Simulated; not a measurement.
# Simulated STM of Co monolayer on Ru(0001), started ferromagnetic, part 2 of 4

What would an STM show on Co monolayer on Ru(0001), started ferromagnetic at several biases?

Plane-wave DFT, PBE, built-in PAW (the session's first sound run).

So far, work function, upper face (eV): step 2 (relaxation) 4.63.

**3. Images and spectra**

This step: plane-wave DFT, PBE, built-in PAW; Tersoff-Hamann images.

In the Tersoff-Hamann model the current follows the density of the states between the Fermi level and the bias, at the tip's place. That density is a faint tail, so the mesh is dense, empty bands are added and converged tightly, and narrow windows give the spectrum.

File input.yaml:

```yaml
crystal:
  lattice:
    - [5.4, 0.0, 0.0]
    - [1.35, 2.3382685902, 0.0]
    - [0.0, 0.0, 25.3778410959]
  atoms:
    - { symbol: Ru, position: [0.0, 0.0, 0.3349378684] }
    - { symbol: Ru, position: [0.5, 0.0, 0.3349378684] }
    - { symbol: Ru, position: [0.33333333, 0.66666667, 0.4192003551] }
    - { symbol: Ru, position: [0.83333333, 0.66666667, 0.4192003551] }
    - { symbol: Ru, position: [-1.6e-09, 1.6e-09, 0.5041210067] }
    - { symbol: Ru, position: [0.4999999984, 1.6e-09, 0.5041210067] }
    - { symbol: Ru, position: [0.3333333302, 0.6666666698, 0.5887068702] }
    - { symbol: Ru, position: [0.8333333302, 0.6666666698, 0.5887068702] }
    - { symbol: Co, position: [6.7e-09, -6.7e-09, 0.6672226377], spin: 3.0 }
    - { symbol: Co, position: [0.5000000067, -6.7e-09, 0.6672226377], spin: 3.0 }
magnetization:
  spin_polarized: true
kpoints:
  mp_grid: { grid: [12, 24, 1] }
hamiltonian:
  xc: pbe
scf:
  occupations: { method: fermi_dirac, width: 0.05 }
  convergence: { dr2_threshold: 1.0e-09 }
  n_extra_bands: 22
efield:
  axis: 3
  dipole_correction: true
  ramp_position: 0.97
  ramp_width: 0.06
output:
  band_densities:
    - { e_range: [-0.2, 0] }
    - { e_range: [-0.7, 0] }
    - { e_range: [-1.5, 0] }
    - { e_range: [0, 0.2] }
    - { e_range: [0, 0.7] }
    - { e_range: [0, 1.5] }
    - { e_range: [-2.0, -1.8] }
    - { e_range: [-1.8, -1.6] }
    - { e_range: [-1.6, -1.4] }
    - { e_range: [-1.4, -1.2] }
    - { e_range: [-1.2, -1.0] }
    - { e_range: [-1.0, -0.8] }
    - { e_range: [-0.8, -0.6] }
    - { e_range: [-0.6, -0.4] }
    - { e_range: [-0.4, -0.2] }
    - { e_range: [0.2, 0.4] }
    - { e_range: [0.4, 0.6] }
    - { e_range: [0.6, 0.8] }
    - { e_range: [0.8, 1.0] }
    - { e_range: [1.0, 1.2] }
    - { e_range: [1.2, 1.4] }
    - { e_range: [1.4, 1.6] }
    - { e_range: [1.6, 1.8] }
    - { e_range: [1.8, 2.0] }
  band_residual_tolerance: 0.0001
  dos: { projected: true, e_range: [-5, 4] }
  write_potential: true
  write_density: true
  volumetric_format: npy
```

Run with:

```console
$ dft run input.yaml --threads 8 --pin off --max-ram 12288MiB --backend cpu --events-out ev --progress --plain --runs-dir out
```

Numbers of over 12 decimals in the logs are rounded to 6 here.

The program printed:

```text
[...]
Crystal: 10 atoms, lattice volume = 320.437 Å³
Basis set: ecut = 420 eV, 6271 PW (Γ)
Bands: 103, of which v1, the nominal top of the filled ones, is band 81 counted from 1 (80 counted from 0)
Symmetry: 4 space group operations
k-points: 85 of 288 (time reversal used)
[...]
Starting moments: Σ|m| = 6 μB on 2 of 10 sites
[...]
SCF iter   1: F=—  HF=-57281.655074 eV  |F-HF|=—  |Δ(HF+E_count)|=         —  Δρ=5.31e-2 (↑4.66e-2 ↓5.31e-2)  dr2=4.83e1  dr2_m=3.09e0  M=3.836 μB ∫|m|=4.181 μB  β_m=0.83  ethr=3.10e-3  p=0.000 e·Å  D=9.83e-7 V/Å  ΔV_dip=-0.00 eV  dr2_dipole=1.49e1  V_vac-E_F(+/−)=6.08/6.08 eV  ⟨swp⟩=8.1  Hψ=77298  notcnv=0  defer=135
[...]
SCF iter  18: F=-57277.436766 eV  HF=-57277.436766 eV  |F-HF|=5.68e-10  |Δ(HF+E_count)|=  3.86e-10  Δρ=3.01e-7 (↑2.33e-7 ↓3.01e-7)  dr2=7.96e-10  dr2_m=5.61e-11  M=3.656 μB ∫|m|=4.365 μB  ethr=1.00e-12  p=0.030 e·Å  D=1.68e-2 V/Å  ΔV_dip=-0.43 eV  dr2_dipole=1.79e-11  V_vac-E_F(+/−)=4.63/5.05 eV  ⟨swp⟩=14.2  Hψ=82428  notcnv=0
SCF 1 converged in 18 iterations: F = -57277.436766 eV  dr2 = 7.96e-10
[...]
solved again in the potential of the output density, not every published eigenvalue holds within its bar: in spin ↑, 680 eigenvalues moved, the lowest at band 0; the one that moved furthest (k=68, band 11), published at -52.826 eV, moved by 0.00015 eV, against a bar of 0.00014 eV; in spin ↓, 680 eigenvalues moved, the lowest at band 0; the one that moved furthest (k=68, band 1), published at -87.434 eV, moved by 0.00 [...]
[...]
NSCF: frozen V_eff on 62 k-points
efield: sawtooth ramp at fractional position 0.9700 (kept from the solve that this one continues, or follows in the run), width 0.0600; the density the first Hamiltonian is built on has a dipole p = 0.030 e·Å; the dipole correction subtracts the counter field D = 1.68e-2 V/Å, which shifts the + side's vacuum level by -0.43 eV against the − side's; the planar-averaged density in the ramp window peaks in size at 7.3e-6 e/Å³
SCF converged after 18 iterations
Magnetization: 3.6562 μB (82.8281 up, 79.1719 down)
Absolute magnetization: 4.3670 μB (∫|ρ↑−ρ↓|, with the PAW one-centre terms)
[...]
Per-site moments (μB) at R_I (Å): [(0.058008, 1.091587), (0.058008, 1.091587), (0.0084818, 1.091587), (0.0084818, 1.091587), (-0.077198, 1.094324), (-0.077198, 1.094324), (0.149924, 1.043576), (0.149924, 1.043576), (1.725822, 1.043576), (1.725822, 1.043576)]
Free energy (F): -57277.436766 eV
[...]
Internal energy: -57277.328153 eV  (E = F + TS)
E sigma→0 (E₀):  -57277.382460 eV
Entropy (-TS):   -0.108613 eV (-10.861 meV/atom)
Fermi energy:    6.457087 eV
Dipole field:    D = 0.016806 V/Å  (p = 0.029762 e·Å, saw-weighted, corrected)
Work function:   Φ+ = 4.6259 eV   Φ− = 5.0524 eV
[...]
--- Band table (eV; the first three rows and the last of 170) ---
  k-point 0 ↑: bands = [... 77 lower, 5.4763, 5.7280, 5.7280, 6.5740, 6.5870, 6.5931, 6.5931, 6.6988, ... 18 higher]
  k-point 1 ↑: bands = [... 77 lower, 5.5369, 5.6847, 5.7113, 6.4022, 6.4870, 6.5804, 6.5852, 6.6089, ... 18 higher]
  k-point 2 ↑: bands = [... 77 lower, 5.4907, 5.5509, 5.6739, 6.1499, 6.1612, 6.4040, 6.4526, 6.5468, ... 18 higher]
  k-point 84 ↓: bands = [... 77 lower, 6.4136, 6.5345, 6.5345, 6.9290, 6.9290, 7.4118, 7.4118, 7.5267, ... 18 higher]
--- Band densities, each state counted as filled ---
  window                                       electrons  max residual (eV)  cut levels
  e_range: [-0.2, 0]                 0.937500 + 1.069444             5.2e-6           0
  e_range: [-0.7, 0]                 3.715278 + 4.225694             5.2e-6           0
  e_range: [-1.5, 0]                9.371528 + 11.097222             5.2e-6           0
  e_range: [0, 0.2]                  1.423611 + 1.715278             1.3e-5           0
  e_range: [0, 0.7]                  3.645833 + 5.274306             4.4e-5           0
  e_range: [0, 1.5]                 9.114583 + 12.326389             4.4e-5           0
  e_range: [-2, -1.8]                2.079861 + 1.868056             2.8e-6           0
  e_range: [-1.8, -1.6]              1.541667 + 1.625000             2.8e-6           0
  e_range: [-1.6, -1.4]              1.864583 + 0.961806             2.8e-6           0
  e_range: [-1.4, -1.2]              1.472222 + 1.371528             2.7e-6           0
  e_range: [-1.2, -1]                1.579861 + 1.638889             2.7e-6           0
  e_range: [-1, -0.8]                1.135417 + 2.097222             2.8e-6           0
  e_range: [-0.8, -0.6]              0.888889 + 2.416667             2.7e-6           0
  e_range: [-0.6, -0.4]              1.291667 + 1.104167             2.8e-6           0
  e_range: [-0.4, -0.2]              1.000000 + 0.895833             2.8e-6           0
  e_range: [0.2, 0.4]                0.795139 + 1.211806             1.3e-5           0
  e_range: [0.4, 0.6]                0.892361 + 1.611111             4.4e-5           0
  e_range: [0.6, 0.8]                1.013889 + 1.555556             3.7e-5           0
  e_range: [0.8, 1]                  1.527778 + 1.548611             4.3e-5           0
  e_range: [1, 1.2]                  1.253472 + 1.975694             3.4e-5           0
  e_range: [1.2, 1.4]                1.697917 + 1.666667             3.7e-5           0
  e_range: [1.4, 1.6]                1.031250 + 1.729167             3.5e-5           0
  e_range: [1.6, 1.8]                0.916667 + 0.906250             2.7e-5           0
  e_range: [1.8, 2]                  0.333333 + 0.447917             3.1e-5           0
```

It took 7.9 min on 8 threads of Arm Neoverse N1, shared host; peak memory 5.6 GiB; 62 min of CPU time.

The column dr2 measures how far the density is from self-consistency, as an energy; F and HF (Harris–Foulkes) agree once it is small.

Numbers from this step:

```yaml
energy_at_zero_smearing: -57277.3825 eV
total_moment: 3.656 μB
work_function_upper_face: 4.626 eV
work_function_lower_face: 5.052 eV
dipole_along_the_normal: 0.02976 e·Å
decay_constant_at_minus_0p2_v: 1.099 Å⁻¹
decay_constant_at_minus_0p7_v: 1.138 Å⁻¹
decay_constant_at_minus_1p5_v: 1.188 Å⁻¹
decay_constant_at_plus_0p2_v: 1.081 Å⁻¹
decay_constant_at_plus_0p7_v: 1.076 Å⁻¹
decay_constant_at_plus_1p5_v: 1.033 Å⁻¹
step_between_the_vacuum_levels: -0.4265 eV
```

Tip height over the top atom over a1 and a2. Constant current at the density 5.763e-05 e/Å^3, sample bias +0.2 V.

Ten even steps from '_' (3.494 Å) to '@' (3.506 Å):
```
@@@@%%++==----++**@@@@@@%%++==----++**@@
@@@@%%++==::::==++%%@@@@%%++==::::==++%%
%%@@%%++==....::++##%%@@%%++==....::++##
##%%##++==..__..==++##%%##++==..__..==++
**####++==..____::++**####++==..____::++
++****++==..____..==++****++==..____..==
++++++++==..____..--++++++++==..____..--
==++++++==::______::==++++++==::______::
--==++++==--..__..::--==++++==--..__..::
--========--::....::--========--::....::
--==========--::::----==========--::::--
========================================
++==========++++++++++==========++++++++
++++========++++++++++++========++++++++
**++++======++****##**++++======++****##
##**++======++**##%%##**++======++**##%%
%%##++++====++**%%@@%%##++++====++**%%@@
@@%%**++====++**%%@@@@%%**++====++**%%@@
@@@@##++====++**%%@@@@@@##++====++**%%@@
@@@@##++==--==++##@@@@@@##++==--==++##@@
```
Columns: a1 from 0 to 0.95; rows upwards: a2 from 0 to 0.95.

Tip height over the top atom over a1 and a2. Constant current at the density 5.639e-05 e/Å^3, sample bias +0.2 V, tip polarisation 0.4 along the up spin.

Values in Å, 12 rows by 16 columns, each cell a mean:
```
3.506 3.505 3.502 3.499 3.497 3.498 3.501 3.504 3.506 3.505 3.502 3.499 3.497 3.498 3.501 3.504
3.505 3.505 3.503 3.500 3.496 3.496 3.499 3.502 3.505 3.505 3.503 3.500 3.496 3.496 3.499 3.502
3.503 3.503 3.502 3.499 3.496 3.495 3.497 3.500 3.503 3.503 3.502 3.499 3.496 3.495 3.497 3.500
3.501 3.502 3.501 3.499 3.496 3.494 3.495 3.498 3.501 3.502 3.501 3.499 3.496 3.494 3.495 3.498
3.499 3.500 3.500 3.499 3.496 3.495 3.495 3.497 3.499 3.500 3.500 3.499 3.496 3.495 3.495 3.497
3.498 3.499 3.499 3.499 3.497 3.496 3.496 3.497 3.498 3.499 3.499 3.499 3.497 3.496 3.496 3.497
3.498 3.498 3.499 3.498 3.498 3.498 3.498 3.498 3.498 3.498 3.499 3.498 3.498 3.498 3.498 3.498
3.500 3.499 3.498 3.498 3.499 3.500 3.500 3.500 3.500 3.499 3.498 3.498 3.499 3.500 3.500 3.500
3.501 3.500 3.499 3.498 3.499 3.501 3.502 3.503 3.501 3.500 3.499 3.498 3.499 3.501 3.502 3.503
3.504 3.502 3.500 3.498 3.499 3.501 3.503 3.504 3.504 3.502 3.500 3.498 3.499 3.501 3.503 3.504
3.506 3.503 3.501 3.499 3.499 3.501 3.503 3.505 3.506 3.503 3.501 3.499 3.499 3.501 3.503 3.505
3.507 3.505 3.502 3.499 3.498 3.500 3.503 3.506 3.507 3.505 3.502 3.499 3.498 3.500 3.503 3.506
```
Columns: a1 from 0 to 0.95; rows upwards: a2 from 0 to 0.95.

Tip height over the top atom over a1 and a2. Constant current at the density 1.904e-04 e/Å^3, sample bias +0.7 V.

Values in Å, 12 rows by 16 columns, each cell a mean:
```
3.511 3.510 3.504 3.499 3.495 3.497 3.502 3.508 3.511 3.510 3.504 3.499 3.495 3.497 3.502 3.508
3.509 3.509 3.505 3.499 3.494 3.494 3.499 3.504 3.509 3.509 3.505 3.499 3.494 3.494 3.499 3.504
3.506 3.506 3.504 3.499 3.494 3.492 3.495 3.500 3.506 3.506 3.504 3.499 3.494 3.492 3.495 3.500
3.501 3.503 3.502 3.499 3.493 3.491 3.493 3.496 3.501 3.503 3.502 3.499 3.493 3.491 3.493 3.496
3.498 3.500 3.500 3.498 3.494 3.492 3.492 3.495 3.498 3.500 3.500 3.498 3.494 3.492 3.492 3.495
3.496 3.498 3.498 3.497 3.495 3.494 3.493 3.494 3.496 3.498 3.498 3.497 3.495 3.494 3.493 3.494
3.497 3.496 3.496 3.496 3.496 3.497 3.497 3.497 3.497 3.496 3.496 3.496 3.496 3.497 3.497 3.497
3.499 3.497 3.496 3.496 3.497 3.499 3.500 3.500 3.499 3.497 3.496 3.496 3.497 3.499 3.500 3.500
3.503 3.500 3.497 3.496 3.498 3.501 3.504 3.504 3.503 3.500 3.497 3.496 3.498 3.501 3.504 3.504
3.507 3.503 3.499 3.496 3.498 3.502 3.506 3.509 3.507 3.503 3.499 3.496 3.498 3.502 3.506 3.509
3.510 3.506 3.501 3.497 3.497 3.501 3.506 3.510 3.510 3.506 3.501 3.497 3.497 3.501 3.506 3.510
3.512 3.509 3.503 3.498 3.496 3.500 3.505 3.510 3.512 3.509 3.503 3.498 3.496 3.500 3.505 3.510
```
Columns: a1 from 0 to 0.95; rows upwards: a2 from 0 to 0.95.

Tip height over the top atom over a1 and a2. Constant current at the density 1.742e-04 e/Å^3, sample bias +0.7 V, tip polarisation 0.4 along the up spin.

Ten even steps from '0' (3.492 Å) to '9' (3.510 Å):
```
99753224689975322468
99753223579975322357
88763112468876311246
78753111357875311135
67653101246765310124
56653100135665310013
45553100124555310012
34443210123444321012
23333211112333321111
23332221122333222112
22222222222222222222
33222233333322223333
43222334444322233444
54322345555432234555
65322345666532234566
76432346777643234677
87532346788753234678
98642246899864224689
98653235799865323579
99753235799975323579
```
Columns: a1 from 0 to 0.95; rows upwards: a2 from 0 to 0.95.

Density over a1 and a2. Constant height 3.5 Å over the top atom, sample bias -1.5 V.

Values in units of 1e-4 e/Å³, 12 rows by 16 columns, each cell a mean:
```
1.9 1.9 1.9 1.9 1.9 1.9 1.9 1.9 1.9 1.9 1.9 1.9 1.9 1.9 1.9 1.9
1.9 1.9 1.9 1.9 1.9 1.9 1.9 1.9 1.9 1.9 1.9 1.9 1.9 1.9 1.9 1.9
1.9 1.9 1.9 1.9 1.9 1.9 1.9 1.9 1.9 1.9 1.9 1.9 1.9 1.9 1.9 1.9
1.9 1.9 1.9 1.9 1.9 1.9 1.9 1.9 1.9 1.9 1.9 1.9 1.9 1.9 1.9 1.9
1.9 1.9 1.9 1.9 1.9 1.9 1.9 1.9 1.9 1.9 1.9 1.9 1.9 1.9 1.9 1.9
1.9 1.9 1.9 1.9 1.9 1.9 1.9 1.9 1.9 1.9 1.9 1.9 1.9 1.9 1.9 1.9
1.9 1.9 1.9 1.9 1.9 1.9 1.9 1.9 1.9 1.9 1.9 1.9 1.9 1.9 1.9 1.9
1.9 1.9 1.9 1.9 1.9 1.9 1.9 1.9 1.9 1.9 1.9 1.9 1.9 1.9 1.9 1.9
1.9 1.9 1.9 1.9 1.9 1.9 1.9 1.9 1.9 1.9 1.9 1.9 1.9 1.9 1.9 1.9
1.9 1.9 1.9 1.9 1.9 1.9 1.9 1.9 1.9 1.9 1.9 1.9 1.9 1.9 1.9 1.9
1.9 1.9 1.9 1.9 1.9 1.9 1.9 1.9 1.9 1.9 1.9 1.9 1.9 1.9 1.9 1.9
1.9 1.9 1.9 1.9 1.9 1.9 1.9 1.9 1.9 1.9 1.9 1.9 1.9 1.9 1.9 1.9
```
Columns: a1 from 0 to 0.95; rows upwards: a2 from 0 to 0.95.

Local density of states 4 A over the top atom against energy, zero at the Fermi level; values in e/(Å³ eV):

```
energy (eV)  mean over the cell  over the first top atom  over the second top atom  over Co (atom 9)  over Ru (atom 7)
      -1.90              6.2e-6                   6.2e-6                    6.2e-6            6.2e-6            6.3e-6
      -1.70              8.4e-6                   8.3e-6                    8.3e-6            8.3e-6            8.6e-6
      -1.50              1.6e-5                   1.6e-5                    1.6e-5            1.6e-5            1.6e-5
      -1.30              1.3e-5                   1.2e-5                    1.2e-5            1.2e-5            1.3e-5
      -1.10              1.8e-5                   1.8e-5                    1.8e-5            1.8e-5            1.8e-5
      -0.90              2.4e-5                   2.3e-5                    2.3e-5            2.3e-5            2.5e-5
      -0.70              4.0e-5                   3.9e-5                    3.9e-5            3.9e-5            4.1e-5
      -0.50              3.8e-5                   3.8e-5                    3.8e-5            3.8e-5            3.8e-5
      -0.30              6.1e-5                   6.1e-5                    6.1e-5            6.1e-5            6.2e-5
      -0.10              8.4e-5                   8.5e-5                    8.5e-5            8.5e-5            8.4e-5
       0.10              9.9e-5                   9.9e-5                    9.9e-5            9.9e-5            9.8e-5
       0.30              9.4e-5                   9.5e-5                    9.5e-5            9.5e-5            9.4e-5
       0.50              8.8e-5                   8.9e-5                    8.9e-5            8.9e-5            8.7e-5
       0.70              9.1e-5                   9.4e-5                    9.4e-5            9.4e-5            9.0e-5
       0.90              8.6e-5                   8.8e-5                    8.8e-5            8.8e-5            8.5e-5
       1.10              1.0e-4                   1.1e-4                    1.1e-4            1.1e-4            1.0e-4
       1.30              1.1e-4                   1.1e-4                    1.1e-4            1.1e-4            1.1e-4
       1.50              1.0e-4                   1.0e-4                    1.0e-4            1.0e-4            1.0e-4
       1.70              1.6e-4                   1.6e-4                    1.6e-4            1.6e-4            1.6e-4
       1.90              1.9e-4                   1.9e-4                    1.9e-4            1.9e-4            1.9e-4
```

The spin polarisation of the vacuum states at 4 A by energy, zero at the Fermi level:

```csv
energy (eV),mean over the cell,over the first top atom,over the second top atom,over Co (atom 9),over Ru (atom 7)
-1.90,0.282,0.312,0.312,0.312,0.285
-1.70,0.598,0.608,0.608,0.608,0.594
-1.50,0.562,0.575,0.575,0.575,0.555
-1.30,-0.0506,0.00118,0.00118,0.00118,-0.0643
-1.10,-0.0568,0.0272,0.0272,0.0272,-0.0835
-0.90,0.398,0.478,0.478,0.478,0.348
-0.70,-0.232,-0.200,-0.200,-0.200,-0.259
-0.50,-0.261,-0.250,-0.250,-0.250,-0.275
-0.30,-0.850,-0.849,-0.849,-0.849,-0.852
-0.10,0.299,0.300,0.300,0.300,0.300
0.10,-0.0585,-0.0567,-0.0567,-0.0567,-0.0586
0.30,-0.602,-0.604,-0.604,-0.604,-0.601
0.50,0.0249,0.0118,0.0118,0.0118,0.0322
0.70,0.0311,0.00873,0.00873,0.00873,0.0436
0.90,0.0380,0.0286,0.0286,0.0286,0.0446
1.10,0.200,0.196,0.196,0.196,0.203
1.30,-0.0709,-0.0721,-0.0721,-0.0721,-0.0708
1.50,-0.0141,-0.0138,-0.0138,-0.0138,-0.0150
1.70,0.0885,0.0915,0.0915,0.0915,0.0865
1.90,0.0834,0.0827,0.0827,0.0827,0.0835
```

States from 0 to 0.2 eV. Planar mean of the window's density against height over the top atom:

```csv
height over the top atom (Å),planar mean of the window's density (e/Å³)
1.50,0.00290
1.75,0.00189
2.00,0.00119
2.25,7.4e-4
2.50,4.5e-4
2.75,2.7e-4
3.00,1.6e-4
3.25,9.8e-5
3.50,5.8e-5
3.75,3.4e-5
4.00,2.0e-5
4.25,1.1e-5
4.50,6.6e-6
4.75,3.8e-6
5.00,2.2e-6
5.25,1.2e-6
5.50,7.1e-7
5.75,4.1e-7
6.00,2.3e-7
6.25,1.3e-7
6.50,7.6e-8
6.75,4.4e-8
```

Projected DOS per atom over height of the atomic layer and energy from the Fermi level. Layers: Ru2 Ru2 Ru2 Ru2 Co2 from below.

Ten even steps from '0' (0.12 states/eV) to '9' (3.23 states/eV), each cell a mean:
```
00000
00000
00000
00000
00000
22220
45642
44444
43234
43234
31123
42239
42338
53335
75538
54439
44545
12232
43433
23230
24241
44351
```
Columns: height of the atomic layer (Å) from 8.5 to 16.9; rows upwards: energy from the Fermi level (eV) from -4.97 to 3.92.

Spin density in the ca plane at fractional y = 0.000, with atoms of Ru and Co within 0.2 Å of it.

Values in e/Å³, 8 rows by 16 columns, each cell a mean:
```
0.0 0.0 0.0 0.0 0.0 0.0 0.0 0.0 0.2 1.1 0.0 0.0 0.0 0.0 0.0 0.0
0.0 0.0 0.0 0.0 0.0 0.0 0.0 0.0 0.0 0.0 0.0 0.0 0.0 0.0 0.0 0.0
0.0 0.0 0.0 0.0 0.0 0.0 0.0 0.0 0.0 0.1 0.0 0.0 0.0 0.0 0.0 0.0
0.0 0.0 0.0 0.0 0.0 0.0 0.0 0.0 0.4 2.0 0.1 0.0 0.0 0.0 0.0 0.0
0.0 0.0 0.0 0.0 0.0 0.0 0.0 0.0 0.2 1.1 0.0 0.0 0.0 0.0 0.0 0.0
0.0 0.0 0.0 0.0 0.0 0.0 0.0 0.0 0.0 0.0 0.0 0.0 0.0 0.0 0.0 0.0
0.0 0.0 0.0 0.0 0.0 0.0 0.0 0.0 0.0 0.1 0.0 0.0 0.0 0.0 0.0 0.0
0.0 0.0 0.0 0.0 0.0 0.0 0.0 0.0 0.4 2.1 0.1 0.0 0.0 0.0 0.0 0.0
```
Columns run along c (16.0 Å, from fractional 0.31 to 0.94 of the cell), rows up along a (5.4 Å). Atoms in or near the plane, at fractional coordinates: Ru at (0.33, 0.00), Ru at (0.33, 0.50), Ru at (0.50, 0.00), Ru at (0.50, 0.50), Co at (0.67, 0.00), Co at (0.67, 0.50).

Band density in the ca plane at fractional y = 0.000, with atoms of Ru and Co within 0.2 Å of it.

Values in Å⁻³, 8 rows by 16 columns, each cell a mean:
```
0.06 0.04 0.00 0.00 0.02 0.03 0.00 0.00 0.03 0.12 0.01 0.00 0.00 0.00 0.00 0.00
0.01 0.01 0.01 0.01 0.01 0.01 0.01 0.01 0.00 0.01 0.00 0.00 0.00 0.00 0.00 0.00
0.02 0.01 0.01 0.01 0.01 0.01 0.01 0.01 0.01 0.01 0.00 0.00 0.00 0.00 0.00 0.00
0.08 0.05 0.00 0.00 0.03 0.04 0.00 0.00 0.05 0.23 0.01 0.00 0.00 0.00 0.00 0.00
0.06 0.04 0.00 0.00 0.02 0.03 0.00 0.00 0.03 0.13 0.01 0.00 0.00 0.00 0.00 0.00
0.01 0.01 0.01 0.01 0.01 0.01 0.01 0.01 0.00 0.01 0.00 0.00 0.00 0.00 0.00 0.00
0.02 0.01 0.01 0.01 0.01 0.01 0.01 0.01 0.01 0.01 0.00 0.00 0.00 0.00 0.00 0.00
0.08 0.05 0.00 0.00 0.03 0.04 0.00 0.00 0.05 0.24 0.01 0.00 0.00 0.00 0.00 0.00
```
Columns run along c (16.0 Å, from fractional 0.31 to 0.94 of the cell), rows up along a (5.4 Å). Atoms in or near the plane, at fractional coordinates: Ru at (0.33, 0.00), Ru at (0.33, 0.50), Ru at (0.50, 0.00), Ru at (0.50, 0.50), Co at (0.67, 0.00), Co at (0.67, 0.50).

(Part 2 of 4 ends here.)

[Logs are printed without paths, hosts, clocks, repeated set-up lines and the standing remarks that a program may print on its own settings, such as how far it seeks lower states.]

[Hosts, paths, dates, database ids (printed as entryN), source tags and the programs' standing remarks are cut or masked in the printed files.]
